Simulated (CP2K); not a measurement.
**Inner-shell spectrum of boron trichloride**

Aim: the absorption lines of gas-phase boron trichloride (Cl L₂,₃ and B K edges), atom by atom, and how they depend on functional, basis and the core-level correction.

Main program and level: CP2K 2026.2; linear-response TDDFT with core-valence separation, all-electron GAPW.

Report form: the programs' logs are mostly left out.

## 1. The structure

Bond lengths: Cl1–B2 1.843 Å, B2–Cl3 1.843 Å, B2–Cl4 1.843 Å. Angles: Cl1–B2–Cl3 120.0°, Cl1–B2–Cl4 120.0°, Cl3–B2–Cl4 120.0°.

## 2. Geometry

The start structure is a rough guess, built from the bonding pattern.

run.inp reads:

```
&GLOBAL
  PROJECT mol
  RUN_TYPE GEO_OPT
  PRINT_LEVEL LOW
  PREFERRED_DIAG_LIBRARY SCALAPACK
&END GLOBAL
&MOTION
  &GEO_OPT
    OPTIMIZER BFGS
    MAX_ITER 60
    MAX_FORCE 6.0E-4
    MAX_DR 6.0E-3
    RMS_DR 3.0E-3
  &END GEO_OPT
&END MOTION
&FORCE_EVAL
  &DFT
    BASIS_SET_FILE_NAME BASIS_MOLOPT_UZH
    POTENTIAL_FILE_NAME POTENTIAL_UZH
    CHARGE 0
    &MGRID
      CUTOFF 320
      REL_CUTOFF 40
    &END MGRID
    &SCF
      EPS_SCF 1.0E-6
      MAX_SCF 60
    &END SCF
    &XC
      &XC_FUNCTIONAL PBE
      &END XC_FUNCTIONAL
    &END XC
  &END DFT
  &SUBSYS
    &CELL
      ABC 11 11 11
      PERIODIC XYZ
    &END CELL
    &TOPOLOGY
      &CENTER_COORDINATES
      &END CENTER_COORDINATES
    &END TOPOLOGY
    &COORD
      Cl   -0.925500   -1.593600   -0.002500
      B    -0.000000   -0.000000    0.004300
      Cl   -0.917400    1.598300   -0.002000
      Cl    1.842900   -0.004700    0.000200
    &END COORD
    &KIND Cl
      BASIS_SET TZV2P-MOLOPT-PBE-GTH-q7
      POTENTIAL GTH-PBE-q7
    &END KIND
    &KIND B
      BASIS_SET TZV2P-MOLOPT-PBE-GTH-q3
      POTENTIAL GTH-PBE-q3
    &END KIND
  &END SUBSYS
&END FORCE_EVAL
```

Started as:

```console
> OMP_NUM_THREADS=2 cp2k.psmp -i run.inp -o run.out
```

Wall time 33 s (2 threads of Arm Neoverse V1, shared host); peak memory 0.73 GiB; 60 s of CPU time.

The optimisation converged. Bond lengths (Å): Cl1–B2 1.747, B2–Cl3 1.747, B2–Cl4 1.747.

## 3. Cl L₂,₃ edge, PBEh(45%), aug-pc-2

One atom of each bonding pattern is excited: Cl1 (bonded to B), counted 3 times.

run.inp reads:

```
&GLOBAL
  PROJECT mol
  RUN_TYPE ENERGY
  PRINT_LEVEL LOW
  PREFERRED_DIAG_LIBRARY SCALAPACK
&END GLOBAL
&FORCE_EVAL
  &DFT
    BASIS_SET_FILE_NAME EMSL_BASIS_SETS
    POTENTIAL_FILE_NAME POTENTIAL
    AUTO_BASIS RI_XAS MEDIUM
    CHARGE 0
    &MGRID
      CUTOFF 300
      REL_CUTOFF 50
      NGRIDS 5
    &END MGRID
    &QS
      METHOD GAPW
    &END QS
    &POISSON
      PERIODIC NONE
      PSOLVER WAVELET
    &END POISSON
    &SCF
      SCF_GUESS ATOMIC
      EPS_SCF 1.0E-07
      MAX_SCF 60
    &END SCF
    &RELATIVISTIC
      METHOD ZORA
      ZORA_TYPE MP
      TRANSFORMATION ATOM
    &END RELATIVISTIC
    &XC
      &XC_FUNCTIONAL
        &HYB_GGA_XC_PBEH
          _BETA 0.45
        &END HYB_GGA_XC_PBEH
      &END XC_FUNCTIONAL
      &HF
        FRACTION 0.45
        &MEMORY
          MAX_MEMORY 3000
        &END MEMORY
      &END HF
    &END XC
    &XAS_TDP
      &DONOR_STATES
        DEFINE_EXCITED BY_INDEX
        ATOM_LIST 1
        STATE_TYPES 2p
        N_SEARCH 16
        LOCALIZE
      &END DONOR_STATES
      TAMM_DANCOFF T
      N_EXCITED 16
      EXCITATIONS RCS_SINGLET
      EXCITATIONS RCS_TRIPLET
      SOC
      GRID Cl 150 200
      &KERNEL
        RI_REGION 3
        &XC_FUNCTIONAL
          &HYB_GGA_XC_PBEH
            _BETA 0.45
          &END HYB_GGA_XC_PBEH
        &END XC_FUNCTIONAL
        &EXACT_EXCHANGE
          FRACTION 0.45
        &END EXACT_EXCHANGE
      &END KERNEL
    &END XAS_TDP
    &LOCALIZE
    &END LOCALIZE
  &END DFT
  &SUBSYS
    &CELL
      ABC 12 12 12
      PERIODIC NONE
    &END CELL
    &TOPOLOGY
      &CENTER_COORDINATES
      &END CENTER_COORDINATES
    &END TOPOLOGY
    &COORD
      Cl   -0.877544   -1.510982   -0.001018
      B     0.000102    0.000008    0.000009
      Cl   -0.869840    1.515438   -0.000542
      Cl    1.747281   -0.004464    0.001551
    &END COORD
    &KIND Cl
      BASIS_SET aug-pc-2
      POTENTIAL ALL
    &END KIND
    &KIND B
      BASIS_SET aug-pc-2
      POTENTIAL ALL
    &END KIND
  &END SUBSYS
&END FORCE_EVAL
```

It took 72 s on 2 threads; peak memory 2.2 GiB; 2.1 min of CPU time.

196 basis functions. The leading line of an atom is its first one with 35 % of the strongest within 2.5 eV of its lowest line over the strength cut. The first lines with a strength over 0.0003, states within 0.01 eV together:

| atom | energy (eV) | states | strength, one atom |
| --- | --- | --- | --- |
| Cl1 (bonded to B), 3 alike | 199.31 | 1 | 0.0015 |
|  | 199.37 | 1 | 0.0012 |
|  | 200.84 | 2 | 0.0004 |
|  | 200.89 | 1 | 0.0005 |
|  | 200.91 | 1 | 0.0079 |
|  | 200.93 | 1 | 0.0067 |
|  | 201.19 | 1 | 0.0005 |

Broadened with Gaussians of full width 0.5 eV, alike atoms added (oscillator strength per eV; rows of zeros left out):

| E (eV) | sum |
| --- | --- |
| 199.00 | 0.005 |
| 199.25 | 0.014 |
| 199.50 | 0.011 |
| 199.75 | 0.002 |
| 200.25 | 0.001 |
| 200.50 | 0.014 |
| 200.75 | 0.065 |
| 201.00 | 0.082 |
| 201.25 | 0.028 |
| 201.50 | 0.003 |
| 201.75 | 0.002 |
| 202.00 | 0.016 |
| 202.25 | 0.058 |
| 202.50 | 0.066 |
| 202.75 | 0.026 |
| 203.00 | 0.013 |
| 203.25 | 0.035 |
| 203.50 | 0.047 |
| 203.75 | 0.037 |
| 204.00 | 0.031 |
| 204.25 | 0.027 |
| 204.50 | 0.042 |
| 204.75 | 0.071 |
| 205.00 | 0.094 |
| 205.25 | 0.067 |
| 205.50 | 0.025 |
| 205.75 | 0.015 |
| 206.00 | 0.029 |
| 206.25 | 0.053 |
| 206.50 | 0.052 |

## 4. GW2X correction, Cl L₂,₃ edge

Changed: GW2X switched on. The orbitals of the earlier run with this functional and basis are copied in, so most of the SCF is skipped.

Edit run.inp of step 3 so:

```diff
@@ -25,3 +25,3 @@
     &SCF
-      SCF_GUESS ATOMIC
+      SCF_GUESS RESTART
       EPS_SCF 1.0E-07
@@ -72,2 +72,4 @@
       &END KERNEL
+      &GW2X
+      &END GW2X
     &END XAS_TDP
```

The job ended after 46 s (2 threads; peak memory 2.4 GiB; 76 s of CPU time).

The closing ENERGY line (-1409.274 Ha) differs from the SCF total energy (-1411.188 Ha); it is printed after the GW2X step and isn't used here.

The lowest line over the strength cut lies at 201.96 eV, against 199.31 eV (PBEh(45%), aug-pc-2).

Core ionisation energies at this level: Cl1 206.75/206.80/208.33 eV; the 2p½ level lies 1.56 eV above the 2p3/2 pair.

## 5. B K edge, PBEh(45%), aug-pc-2

One atom of each bonding pattern is excited: B2 (bonded to 3 Cl).

Edit run.inp of step 4 so:

```diff
@@ -25,3 +25,3 @@
     &SCF
-      SCF_GUESS RESTART
+      SCF_GUESS ATOMIC
       EPS_SCF 1.0E-07
@@ -29,7 +29,2 @@
     &END SCF
-    &RELATIVISTIC
-      METHOD ZORA
-      ZORA_TYPE MP
-      TRANSFORMATION ATOM
-    &END RELATIVISTIC
     &XC
@@ -50,4 +45,4 @@
         DEFINE_EXCITED BY_INDEX
-        ATOM_LIST 1
-        STATE_TYPES 2p
+        ATOM_LIST 2
+        STATE_TYPES 1s
         N_SEARCH 16
@@ -56,7 +51,4 @@
       TAMM_DANCOFF T
-      N_EXCITED 16
-      EXCITATIONS RCS_SINGLET
-      EXCITATIONS RCS_TRIPLET
-      SOC
-      GRID Cl 150 200
+      N_EXCITED 30
+      GRID B 150 200
       &KERNEL
@@ -72,4 +64,2 @@
       &END KERNEL
-      &GW2X
-      &END GW2X
     &END XAS_TDP
```

Wall time 66 s (2 threads); peak memory 2.4 GiB.

196 basis functions. The leading line of an atom is its first one with 35 % of the strongest within 2.5 eV of its lowest line over the strength cut. The first lines with a strength over 0.0015, states within 0.01 eV together:

| atom | energy (eV) | states | strength, one atom |
| --- | --- | --- | --- |
| B2 (bonded to 3 Cl) | 187.69 | 1 | 0.0896 |
|  | 192.99 | 2 | 0.1406 |
|  | 195.76 | 2 | 0.0170 |
|  | 196.93 | 2 | 0.0027 |
|  | 197.83 | 1 | 0.0139 |
|  | 198.28 | 2 | 0.0064 |
|  | 199.74 | 1 | 0.0027 |

On this uncorrected scale the thresholds (GW2X ionisation energy less its shift, from the run below) lie at B2 195.1 eV; lines above them are discretised continuum.

Broadened with Gaussians of full width 0.5 eV, alike atoms added (oscillator strength per eV; rows of zeros left out):

| E (eV) | sum |
| --- | --- |
| 187.00 | 0.001 |
| 187.25 | 0.019 |
| 187.50 | 0.110 |
| 187.75 | 0.162 |
| 188.00 | 0.060 |
| 188.25 | 0.006 |
| 192.25 | 0.001 |
| 192.50 | 0.019 |
| 192.75 | 0.140 |
| 193.00 | 0.263 |
| 193.25 | 0.125 |
| 193.50 | 0.015 |
| 193.75 | 0.001 |
| 194.00 | 0.001 |
| 194.25 | 0.002 |
| 194.50 | 0.002 |
| 195.25 | 0.002 |
| 195.50 | 0.015 |
| 195.75 | 0.032 |
| 196.00 | 0.019 |
| 196.25 | 0.005 |
| 196.50 | 0.002 |
| 196.75 | 0.004 |
| 197.00 | 0.005 |
| 197.25 | 0.002 |
| 197.50 | 0.008 |
| 197.75 | 0.025 |
| 198.00 | 0.024 |
| 198.25 | 0.016 |
| 198.50 | 0.007 |
| 198.75 | 0.001 |
| 199.50 | 0.003 |

## 6. GW2X correction, B K edge

Changed: GW2X switched on. The orbitals of the earlier run with this functional and basis are copied in, so most of the SCF is skipped.

Edit run.inp of step 5 so:

```diff
@@ -25,3 +25,3 @@
     &SCF
-      SCF_GUESS ATOMIC
+      SCF_GUESS RESTART
       EPS_SCF 1.0E-07
@@ -64,2 +64,4 @@
       &END KERNEL
+      &GW2X
+      &END GW2X
     &END XAS_TDP
```

Run time: 40 s. Hardware: 2 threads; peak memory 2.4 GiB.

The closing ENERGY line (-1403.349 Ha) differs from the SCF total energy (-1405.255 Ha); it is printed after the GW2X step and isn't used here.

Against PBEh(45%) in aug-pc-2, the leading line moves by +5.42 eV, to 193.11 eV.

| atom | GW2X shift (eV) | core ionisation energy (eV) | leading line (eV) | term value (eV) |
| --- | --- | --- | --- | --- |
| B2 | 5.41 | 200.48 | 193.11 | 7.37 |

## 7. Another basis, B K edge

Changed: basis from aug-pc-2 to pc-2.

Edit run.inp of step 5 so:

```diff
@@ -84,3 +84,3 @@
     &KIND Cl
-      BASIS_SET aug-pc-2
+      BASIS_SET pc-2
       POTENTIAL ALL
@@ -88,3 +88,3 @@
     &KIND B
-      BASIS_SET aug-pc-2
+      BASIS_SET pc-2
       POTENTIAL ALL
```

Wall time 35 s (2 threads); peak memory 1.4 GiB.

Against PBEh(45%) in aug-pc-2, the leading line moves by -0.03 eV, to 187.66 eV. The next line of B2 over the strength cut lies 5.48 eV higher, against 5.30.

| atom | energy (eV) | states | strength, one atom |
| --- | --- | --- | --- |
| B2 (bonded to 3 Cl) | 187.66 | 1 | 0.0898 |
|  | 193.14 | 2 | 0.1556 |
|  | 195.53 | 1 | 0.0052 |
|  | 195.97 | 2 | 0.0016 |

## 8. Another basis, Cl L₂,₃ edge

Changed: basis from aug-pc-2 to aug-pc-1.

Edit run.inp of step 3 so:

```diff
@@ -92,3 +92,3 @@
     &KIND Cl
-      BASIS_SET aug-pc-2
+      BASIS_SET aug-pc-1
       POTENTIAL ALL
@@ -96,3 +96,3 @@
     &KIND B
-      BASIS_SET aug-pc-2
+      BASIS_SET aug-pc-1
       POTENTIAL ALL
```

The job ended after 30 s (2 threads; peak memory 1.2 GiB; 51 s of CPU time).

The lowest line over the strength cut lies at 199.21 eV, against 199.31 eV (PBEh(45%), aug-pc-2).

| atom | energy (eV) | states | strength, one atom |
| --- | --- | --- | --- |
| Cl1 (bonded to B), 3 alike | 199.21 | 1 | 0.0005 |
|  | 199.28 | 1 | 0.0005 |
|  | 200.88 | 1 | 0.0049 |
|  | 200.90 | 1 | 0.0040 |

## 9. The Cl L₂,₃ edge level by level

| level | exact exchange (%) | Cl1 (eV) |
| --- | --- | --- |
| PBEh(45%) | 45 | 199.3 |
| PBEh(45%) + GW2X | 45 | 202.0 |

First maxima of the broadened partial spectra.

## 10. The B K edge level by level

| level | exact exchange (%) | B2 (eV) |
| --- | --- | --- |
| PBEh(45%) | 45 | 187.69 |
| PBEh(45%) + GW2X | 45 | 193.11 |

Leading lines.

## 11. Results

| Item | Value |
| --- | --- |
| B 1s ionisation energy, PBEh(45%) + GW2X | B2 200.48 eV |
| Cl L₂,₃ edge, leading lines, PBEh(45%) + GW2X | Cl1 203.58 eV |
| B K edge, leading lines, PBEh(45%) + GW2X | B2 193.11 eV |

**Reading.** Not shown: BHandHLYP + GW2X at the Cl L₂,₃ edge and BHandHLYP at the Cl L₂,₃ edge, which gave a spurious low root or one that runs against the share of exact exchange. Lines are vertical, at one geometry, with no vibrational structure. GW2X ionisation energies and lines can be off by 1 to 2 eV either way, and a good line position may hide errors that cancel. Rydberg lines, and the discretised continuum above threshold, depend on the basis and the box.

[Logs are printed without paths, hosts, clocks, repeated set-up lines and the standing remarks that a program may print on its own settings, such as how far it seeks lower states.]

[Hosts, paths, dates, database ids (printed as entryN), source tags and the programs' standing remarks are cut or masked in the printed files.]
